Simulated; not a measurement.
## Os(0001) / 4.5 Å / 3 layers Pt(111) / 5.5 Å / Os(0001): current against voltage

Aim: the current through Os(0001) / 4.5 Å / 3 layers Pt(111) / 5.5 Å / Os(0001) against voltage, with the density solved under bias.

Method: plane-wave DFT, PBE, PAW files; density and current solved under bias between two reservoirs (Landauer), atoms on ideal sites; PAW set soft_1.

### Step 1. Set-up

The cell holds 27 atoms: 24 Os and 3 Pt. Its edges and angles: a = 2.734 Å, b = 2.734 Å, c = 76.175 Å, α = 90.0°, β = 90.0°, γ = 120.0°. It derives from Os and Pt. Regions: left lead, 12 atoms (12 Os); right lead, 12 atoms (12 Os); film, 3 atoms (3 Pt). Vacuum lies along c.

### Step 2. With a voltage probe of 100 meV

The density is solved on a 8×8 mesh with one point along the slab's normal, since vacuum closes the cell; the transmission takes a finer 16×16 mesh, because tunnelling weighs small parts of the zone. The current is taken at 300 K, and the energy step of 0.036 eV resolves that Fermi function; the density is filled with the wider smearing of 0.1 eV, which the coarser mesh needs. The outer part of each lead acts as a reservoir. The middle film gets a voltage probe: a level width of 0.1 eV and a Fermi level of its own, at which no net current enters it.

Input file input.yaml:

```yaml
crystal:
  lattice:
    - [2.7341, 0.0, 0.0]
    - [-1.36705, 2.3678000565, 0.0]
    - [0.0, 0.0, 76.1754232213]
  atoms:
    - { symbol: Os, position: [0.3333333333, 0.6666666667, 0.0918931554] }
    - { symbol: Os, position: [0.6666666667, 0.3333333333, 0.1202467884] }
    - { symbol: Os, position: [0.3333333333, 0.6666666667, 0.1486004215] }
    - { symbol: Os, position: [0.6666666667, 0.3333333333, 0.1769540546] }
    - { symbol: Os, position: [0.3333333333, 0.6666666667, 0.2053076877] }
    - { symbol: Os, position: [0.6666666667, 0.3333333333, 0.2336613208] }
    - { symbol: Os, position: [0.3333333333, 0.6666666667, 0.2620149539] }
    - { symbol: Os, position: [0.6666666667, 0.3333333333, 0.2903685869] }
    - { symbol: Os, position: [0.3333333333, 0.6666666667, 0.31872222] }
    - { symbol: Os, position: [0.6666666667, 0.3333333333, 0.3470758531] }
    - { symbol: Os, position: [0.3333333333, 0.6666666667, 0.3754294862] }
    - { symbol: Os, position: [0.6666666667, 0.3333333333, 0.4037831193] }
    - { symbol: Pt, position: [0.0, 0.0, 0.4628572906] }
    - { symbol: Pt, position: [0.3333333333, 0.6666666667, 0.4934362032] }
    - { symbol: Pt, position: [0.6666666667, 0.3333333333, 0.5240151158] }
    - { symbol: Os, position: [0.6666666667, 0.3333333333, 0.5962168807] }
    - { symbol: Os, position: [0.3333333333, 0.6666666667, 0.6245705138] }
    - { symbol: Os, position: [0.6666666667, 0.3333333333, 0.6529241469] }
    - { symbol: Os, position: [0.3333333333, 0.6666666667, 0.68127778] }
    - { symbol: Os, position: [0.6666666667, 0.3333333333, 0.7096314131] }
    - { symbol: Os, position: [0.3333333333, 0.6666666667, 0.7379850461] }
    - { symbol: Os, position: [0.6666666667, 0.3333333333, 0.7663386792] }
    - { symbol: Os, position: [0.3333333333, 0.6666666667, 0.7946923123] }
    - { symbol: Os, position: [0.6666666667, 0.3333333333, 0.8230459454] }
    - { symbol: Os, position: [0.3333333333, 0.6666666667, 0.8513995785] }
    - { symbol: Os, position: [0.6666666667, 0.3333333333, 0.8797532116] }
    - { symbol: Os, position: [0.3333333333, 0.6666666667, 0.9081068446] }
kpoints:
  mp_grid: { grid: [8, 8, 1] }
hamiltonian:
  xc: pbe
  pseudopotentials: { kind: paw, paw: { folder: soft_1 } }
scf:
  occupations: { method: fermi_dirac, width: 0.1 }
  max_iter: 80
output:
  current_voltage:
    leads: [[5, 7], [20, 22]]
    bias: [0.5]
    kmesh: [16, 16]
    de: 0.036
    electrode_ends: [11, 15]
    voltage_probe: { sites: [12, 14], broadening: 0.1 }
  write_potential: true
  write_density: true
  volumetric_format: npy
```

The run is started by

```sh
$ dft run input.yaml --threads 4 --pin off --max-ram 15360MiB --backend cpu --events-out ev --progress --plain --runs-dir out
```

Numbers of over 12 decimals in the logs are rounded to 6 here.

What it wrote:

```text
Engine: dft, x86_64-unknown-linux-gnu
Pseudopotentials: kind: paw
Pseudopotential: Os, paw, valence charge 16, recommended cutoff 420 eV (normal), soft_1/Os.paw
Pseudopotential: Pt, paw, valence charge 18, recommended cutoff 420 eV (normal), soft_1/Pt.paw
Functional definition: PBE
  parameter kappa = 0.804
  parameter beta = 0.066725
  exchange = pbe_x(kappa = kappa, mu = beta*pi^2/3)
  correlation = pbe_c(beta = beta)
Crystal: 27 atoms, lattice volume = 493.145 Å³
Basis set: ecut = 420 eV, 9681 PW (Γ)
Bands: 263, of which v1, the nominal top of the filled ones, is band 219 counted from 1 (218 counted from 0)
Symmetry: 6 space group operations
Space group: P3m1 (ITA 156), of the structure as read, at distance tolerance 7.9e-5 Å
k-points: 10 of 64 (time reversal used)
Non-local potential: Os, projectors of the file, l = 0: 3, l = 1: 2, l = 2: 2, l = 3: 1
Non-local potential: Pt, projectors of the file, l = 0: 3, l = 1: 2, l = 2: 2, l = 3: 1
PAW form: soft (Blöchl's): semilocal exchange-correlation on the pseudo side does not see the compensation charge
PAW one-centre angular grid: Os, 590 points (default); XC on 64 Gauss nodes
PAW one-centre angular grid: Pt, 590 points (default); XC on 64 Gauss nodes
Initial wavefunctions: pseudopotential atomic-orbital guess
Functional: x = pbe(κ = 0.804, μ = 0.219515), c = pbe(β = 0.066725)
SCF iter   1: F=—  HF=-310844.438166 eV  |F-HF|=—  |Δ(HF+E_count)|=         —  Δρ=1.04e-1  dr2=4.70e3  ethr=3.10e-3  ⟨swp⟩=6.9  Hψ=10160  notcnv=0  defer=15
preconditioner: auto → LDOS  [metal: Δε(μ)=0.025 eV  Ē_g=6.157 eV  σ=0.100 eV  W_gap=0.06  n_scr=118 (ndim 8)  ℏωp=24.9 eV  f_vac=0.188  D(μ)=19.06/eV (n_scr^D=64)  β→1.0]
SCF iter   2: F=—  HF=-310836.747809 eV  |F-HF|=—  |Δ(HF+E_count)|=    7.69e0  Δρ=6.17e-2  dr2=6.24e1  ethr=3.10e-3  ⟨swp⟩=3.1  Hψ=6926  notcnv=0  defer=49
SCF iter   3: F=—  HF=-310831.522946 eV  |F-HF|=—  |Δ(HF+E_count)|=    5.22e0  Δρ=1.66e-2  dr2=1.09e1  ethr=3.10e-3  ⟨swp⟩=3.0  Hψ=6762  notcnv=0  defer=49
SCF iter   4: F=—  HF=-310830.796315 eV  |F-HF|=—  |Δ(HF+E_count)|=   7.27e-1  Δρ=8.83e-3  dr2=1.35e0  ethr=2.49e-3  ⟨swp⟩=2.4  Hψ=4518  notcnv=0  defer=49
SCF iter   5: F=—  HF=-310830.725467 eV  |F-HF|=—  |Δ(HF+E_count)|=   7.08e-2  Δρ=4.65e-3  dr2=4.71e-1  ethr=3.08e-4  ⟨swp⟩=2.7  Hψ=4386  notcnv=0  defer=49
SCF iter   6: F=—  HF=-310830.703063 eV  |F-HF|=—  |Δ(HF+E_count)|=   2.24e-2  Δρ=1.73e-3  dr2=1.07e-1  ethr=1.08e-4  ⟨swp⟩=2.0  Hψ=3339  notcnv=0  defer=49
SCF iter   7: F=—  HF=-310830.699643 eV  |F-HF|=—  |Δ(HF+E_count)|=   3.42e-3  Δρ=4.85e-4  dr2=1.70e-2  ethr=2.45e-5  ⟨swp⟩=2.0  Hψ=3777  notcnv=0  defer=49
SCF iter   8: F=—  HF=-310830.699546 eV  |F-HF|=—  |Δ(HF+E_count)|=   9.74e-5  Δρ=2.39e-4  dr2=4.97e-3  ethr=3.87e-6  ⟨swp⟩=2.0  Hψ=3320  notcnv=0  defer=49
SCF iter   9: F=—  HF=-310830.699501 eV  |F-HF|=—  |Δ(HF+E_count)|=   4.42e-5  Δρ=9.55e-5  dr2=5.06e-4  ethr=1.13e-6  ⟨swp⟩=1.6  Hψ=3209  notcnv=0  defer=49
SCF iter  10: F=—  HF=-310830.699507 eV  |F-HF|=—  |Δ(HF+E_count)|=   5.19e-6  Δρ=2.67e-5  dr2=8.53e-5  ethr=1.15e-7  ⟨swp⟩=2.0  Hψ=3808  notcnv=0  defer=49
SCF iter  11: F=—  HF=-310830.700702 eV  |F-HF|=—  |Δ(HF+E_count)|=   1.19e-3  Δρ=1.13e-5  dr2=7.60e-6  ethr=1.95e-8  ⟨swp⟩=2.2  Hψ=3461  notcnv=0  defer=49
SCF iter  12: F=—  HF=-310830.700702 eV  |F-HF|=—  |Δ(HF+E_count)|=   1.22e-7  Δρ=3.53e-6  dr2=4.94e-7  ethr=1.74e-9  ⟨swp⟩=2.2  Hψ=3524  notcnv=0  defer=49
SCF iter  13: F=-310830.700702 eV  HF=-310830.700702 eV  |F-HF|=1.51e-9  |Δ(HF+E_count)|=   9.31e-9  Δρ=1.29e-6  dr2=1.61e-8  ethr=2.28e-11  ⟨swp⟩=9.9  Hψ=8029  notcnv=0
SCF 1 converged in 13 iterations: F = -310830.700702 eV  dr2 = 1.61e-8
  greatest PAW one-centre occupation: 1.000 electrons in one spin orbital (limit 2), on the Pt atom at site 13 (counted from 0), in its partial waves of l = 0
bias +0 V, iteration  1: dr2 2.45e-1 eV, mean Fermi level 18.6048 eV
bias +0 V, iteration  2: dr2 1.70e-2 eV, mean Fermi level 18.6061 eV
bias +0 V, iteration  3: dr2 1.26e-3 eV, mean Fermi level 18.6072 eV
bias +0 V, iteration  4: dr2 7.90e-5 eV, mean Fermi level 18.6074 eV
bias +0 V, iteration  5: dr2 3.33e-6 eV, mean Fermi level 18.6075 eV
bias +0 V, iteration  6: dr2 8.38e-7 eV, mean Fermi level 18.6075 eV
bias +0 V, iteration  7: dr2 1.60e-7 eV, mean Fermi level 18.6075 eV
bias +0 V, iteration  8: dr2 1.24e-8 eV, mean Fermi level 18.6076 eV
transmission: 183 of 1830 steps passed
transmission: 366 of 1830 steps passed
[...]
transmission: 1830 of 1830 steps passed
bias +0.5 V, iteration  1: dr2 5.79e2 eV, mean Fermi level 18.5753 eV
bias +0.5 V, iteration  2: dr2 6.43e1 eV, mean Fermi level 18.5786 eV
bias +0.5 V, iteration  3: dr2 6.04e-1 eV, mean Fermi level 18.5857 eV
bias +0.5 V, iteration  4: dr2 1.28e-2 eV, mean Fermi level 18.5864 eV
bias +0.5 V, iteration  5: dr2 2.45e-3 eV, mean Fermi level 18.5862 eV
bias +0.5 V, iteration  6: dr2 6.64e-5 eV, mean Fermi level 18.5862 eV
bias +0.5 V, iteration  7: dr2 1.43e-5 eV, mean Fermi level 18.5862 eV
bias +0.5 V, iteration  8: dr2 5.13e-7 eV, mean Fermi level 18.5862 eV
bias +0.5 V, iteration  9: dr2 1.23e-7 eV, mean Fermi level 18.5862 eV
bias +0.5 V, iteration 10: dr2 3.50e-8 eV, mean Fermi level 18.5862 eV
transmission: 183 of 1830 steps passed
transmission: 366 of 1830 steps passed
[...]
transmission: 1830 of 1830 steps passed
bias +0.5 V, iteration  1: dr2 1.54e1 eV, mean Fermi level 18.6107 eV
bias +0.5 V, iteration  2: dr2 1.04e0 eV, mean Fermi level 18.6016 eV
bias +0.5 V, iteration  3: dr2 1.67e-1 eV, mean Fermi level 18.5999 eV
bias +0.5 V, iteration  4: dr2 1.71e-2 eV, mean Fermi level 18.5988 eV
bias +0.5 V, iteration  5: dr2 3.14e-4 eV, mean Fermi level 18.5984 eV
bias +0.5 V, iteration  6: dr2 5.77e-5 eV, mean Fermi level 18.5983 eV
bias +0.5 V, iteration  7: dr2 1.10e-5 eV, mean Fermi level 18.5984 eV
bias +0.5 V, iteration  8: dr2 1.11e-6 eV, mean Fermi level 18.5984 eV
bias +0.5 V, iteration  9: dr2 1.60e-7 eV, mean Fermi level 18.5984 eV
bias +0.5 V, iteration 10: dr2 1.03e-8 eV, mean Fermi level 18.5984 eV
transmission: 183 of 1830 steps passed
transmission: 366 of 1830 steps passed
[...]
transmission: 1830 of 1830 steps passed
bias +0.5 V, iteration  1: dr2 6.21e0 eV, mean Fermi level 18.5829 eV
bias +0.5 V, iteration  2: dr2 2.27e-1 eV, mean Fermi level 18.5888 eV
bias +0.5 V, iteration  3: dr2 3.29e-2 eV, mean Fermi level 18.5893 eV
bias +0.5 V, iteration  4: dr2 2.00e-3 eV, mean Fermi level 18.5900 eV
bias +0.5 V, iteration  5: dr2 5.43e-5 eV, mean Fermi level 18.5901 eV
bias +0.5 V, iteration  6: dr2 8.72e-6 eV, mean Fermi level 18.5901 eV
bias +0.5 V, iteration  7: dr2 5.48e-6 eV, mean Fermi level 18.5900 eV
bias +0.5 V, iteration  8: dr2 9.70e-8 eV, mean Fermi level 18.5900 eV
transmission: 183 of 1830 steps passed
transmission: 366 of 1830 steps passed
[...]
transmission: 1830 of 1830 steps passed
WARN: The output density's exchange-correlation potential varies sharply where the density is thin. Do not read a vacuum level from v_tot or v_xc, or from such a field of the output density. On a cell that repeats whose density bears no net charge and no dipole along the vacuum's axis use v_es (v_loc + v_h of the components); under efield.dipole_correction with no amplitude use v_es + v_field, which holds any externa [...]
SCF converged after 13 iterations
Free energy (F): -310830.700702 eV
Harris-Foulkes:  -310830.700702 eV  (|F-HF|=1.51e-9)
Internal energy: -310829.983889 eV  (E = F + TS)
E sigma→0 (E₀):  -310830.342296 eV
Entropy (-TS):   -0.716812 eV (-26.549 meV/atom)
Fermi energy:    18.598939 eV
--- Per-component energies (eV) ---
  E_band       = -4979.954635
  E_kinetic    = 13587.638724
  E_local      = -618915.862326  (includes V_loc(G=0)·N_el)
  E_nonlocal   = 5320.877745
  E_hartree    = 304344.074651
  E_xc         = -6303.797707
  E_vxc        = -6715.467358  (∫ρ·V_xc dr)
  E_paw        = -245583.131769  (= ΣΔE_a)
  E_vpaw       = -6945.358680  (= ΣTr[D̂ρ^β])
  E_aug_tail   = 0.014001  (compensation charges beyond the density's cutoff)
  E_ewald      = 236720.202791
  E_smearing   = -0.716812  (= −TS)
  E_closure    = -0.000000  (closes the sum)
  Σ components = -310830.700702   (vs F -310830.700702, Δ=0.00e0)
--- Band table (eV; the first three rows and the last of 10) ---
  k-point 0: bands = [... 215 lower, 17.2771, 17.2771, 17.5366, 17.5366, 17.5374, 17.5374, 17.5585, 17.9574, ... 40 higher]
  k-point 1: bands = [... 215 lower, 17.0828, 17.0840, 17.0924, 17.2072, 17.2324, 17.2405, 17.2739, 17.4008, ... 40 higher]
  k-point 2: bands = [... 215 lower, 17.8096, 17.8100, 17.8129, 17.8833, 17.9029, 17.9580, 18.0088, 18.1609, ... 40 higher]
  k-point 9: bands = [... 215 lower, 19.5661, 19.5695, 19.5876, 19.5904, 19.9599, 19.9600, 20.0088, 20.0090, ... 40 higher]
--- Current–voltage curve ---
  leads      : [5, 7] from 7.00 to 30.76 and [20, 22] from 45.42 to 69.18 Å, reservoirs outside 22.12 and 54.06
  electrodes : end at 30.76 and 45.42 Å
  density    : 291 bands, filled at a thermal energy of 1.000e-1 eV; current at 300 K
  bias (V)   current (A)   every other point   every other energy   edges, levels   drop (V)   electrons moved   misfit (meV)   iterations
        +0      0.0000e0            0.0000e0             0.0000e0        0.0000e0     +0.000            0.00e0           65.1   8
      +0.5     4.3261e-7           2.9180e-7            4.3284e-7       3.2260e-9     +0.488           4.81e-3           70.0   28
  At 0 V the conductance is 7.5092e-7 S, 1.1599e13 S/m².
```

The job ended after 7.7 min (4 threads of AMD EPYC 9R14 (Zen 4), shared host; peak memory 3.6 GiB).

This step gave:

| Item | Value |
| --- | --- |
| free energy | -310830.7007 eV |
| energy at zero smearing | -310830.3423 eV |
| Fermi energy | 18.60 eV |
| conductance at 0 V | 1.16e13 S/m² |
| conductance at 0 V per cell | 0.009692 G₀ |
| current at 0.5 V | 4.33e-7 A |
| voltage drop at 0.5 V | 0.4880 V |
| cell area | 6.474 Å² |
| I/V at the lowest positive bias, per cell | 0.01117 G₀ |

Cell area 6.474 Å². Table of current through one cell, I by bias:

```csv
bias (V),"current through one cell, I (nA)"
0.000,0
0.500,433
```

Curves for up to five of the biases; the window between the two Fermi levels is ±V/2. Transmission per spin, zone mean against energy, zero at the mean Fermi level; read off at these points:

```csv
energy (eV),0 V,0.5 V
-0.540,-,0.00878
-0.504,-,0.00890
-0.432,-,0.00964
-0.396,-,0.00866
-0.324,-,0.00710
-0.288,0.00653,0.00632
-0.252,0.0190,0.00390
-0.216,0.0142,0.00324
-0.180,0.00911,0.00343
-0.144,0.00703,0.00315
-0.072,0.00424,0.00224
-0.036,0.00393,0.00192
0.000,0.00361,0.00169
0.036,0.00201,0.00151
0.072,0.00216,0.00127
0.144,0.00298,0.00133
0.180,0.00350,0.00135
0.216,0.00368,0.00142
0.288,0.00334,0.00186
0.324,-,0.00225
0.396,-,0.00271
0.432,-,0.00258
0.504,-,0.00269
0.540,-,0.00304
```

Open channels of the leads at 0 V, zone mean against energy, zero at the Fermi level:

```csv
energy (eV),channels left,channels right
-0.288,1.31,1.31
-0.252,1.34,1.34
-0.216,1.34,1.34
-0.180,1.24,1.24
-0.144,1.24,1.24
-0.108,1.24,1.24
-0.072,1.20,1.20
-0.036,1.20,1.20
0.000,1.20,1.20
0.036,1.19,1.19
0.072,1.21,1.21
0.108,1.21,1.21
0.144,1.17,1.17
0.180,1.17,1.17
0.216,1.12,1.12
0.252,1.12,1.12
0.288,1.14,1.14
```

The Hartree potential energy less that at 0 V, planar mean, 0.5 V by z:

```csv
z (Å),"Hartree potential energy less that at 0 V, planar mean, 0.5 V (eV)"
0,-0.0191
2,0.0775
4,0.173
6,0.234
8,0.233
10,0.233
12,0.232
14,0.232
16,0.231
18,0.230
20,0.228
22,0.227
24,0.225
26,0.222
28,0.220
30,0.220
32,0.205
34,0.141
36,0.138
38,0.137
40,0.138
42,0.0284
44,-0.212
46,-0.256
48,-0.259
50,-0.260
52,-0.263
54,-0.263
56,-0.262
58,-0.265
60,-0.266
62,-0.267
64,-0.268
66,-0.268
68,-0.269
70,-0.268
72,-0.217
74,-0.124
76,-0.0275
```

The biased cycles converged, and the potential of a lead differs from one period to the next by at most 70 meV, more than the few hundredths of an eV wanted.

By hand: at 0.5 V the transmission averages 0.00203 per spin between −V/2 and V/2, so I ≈ G0 T V = 7.748×10⁻⁵ S × 0.00203 × 0.5 V = 7.9e-8 A, against 4.3e-7 A from the program's sum. The listed transmission is the coherent part alone; the rest of the current passes by way of the voltage probe.

(Continued in part 2 of 2.)

[Logs are printed without paths, hosts, clocks, repeated set-up lines and the standing remarks that a program may print on its own settings, such as how far it seeks lower states.]

[Hosts, paths, dates, database ids (printed as entryN), source tags and the programs' standing remarks are cut or masked in the printed files.]
